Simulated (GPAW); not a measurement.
# Calculated records

Zn K-edge XANES of zinc-blende (ZnS)₁₋ₓ(ZnSe)ₓ at x = 0. Symmetry: F-43m, No. 216, cubic system. Conventional cell: a = 5.410 Å, b = 5.410 Å, c = 5.410 Å, α = 90.00°, β = 90.00°, γ = 90.00°. Nearest to Zn lie 4 S at 2.34 Å. Nearest to S lie 4 Zn at 2.34 Å. 16-atom zinc-blende cell, 0 of 8 S sites taken by Se at random, lattice constants typed for the ends and interpolated (Vegard). Farther neighbours and most contacts between anions are not listed. The calculation used X-ray absorption from dipole matrix elements to empty bands, plane-wave PAW LDA (and 1 further level or step) in GPAW 26.7.0, with absorber element Zn, edge K, core hole XCH, cutoff 400 eV, 3×3×3 k-mesh, smearing width 0.04 eV, charge keyword -1 e, hole distance 7.651 Å, k mesh spectrum 4×4×4, empty bands 162, core width tabulated 1.67 eV in one of its runs. The absorber and edge are Zn K, atom 1 of the ground-state input (counted from 1), the surroundings are 4 S at 2.34 Å (tetrahedral) and the highest intensity below 24 eV is 4.8 eV above the zero, height 2.00. The photon energy of the zero, with the added terms is 9642.6 eV (raw 9673.4 eV; LDA puts this hole about 19 eV below PBE, itself good to a few eV). It took 5 runs, 5.3 min in all on 4 MPI ranks of Arm Neoverse V2, shared host (the runs of this entry). The Zn K edge of atom 1, with 4 S at 2.34 Å (tetrahedral), has its highest intensity of the first 24 eV at 4.8 eV above the zero, near 9647 eV in photon energy (LDA puts this hole about 19 eV below PBE, itself good to a few eV), 2.0 times the mean level of the first 20 eV (Gaussian full width 1.67 eV up to 4 eV, rising linearly to 3.5 eV at 25 eV). The script folds with a Gaussian, whereas the core hole's own line is a Lorentzian, so the onset is too steep and the first peak too high.

[Hosts, paths, dates, database ids (printed as entryN), source tags and the programs' standing remarks are cut or masked in the printed files.]

[Lists of maxima count a maximum above −3 eV only where it reaches 4 % of the highest in the window and stands out from its surroundings by 2 % of it (1.5 % where it reaches 55 %); shoulders and weaker maxima are passed over, and of the rest the first, up to two pre-edge ones and the few strongest are named.]
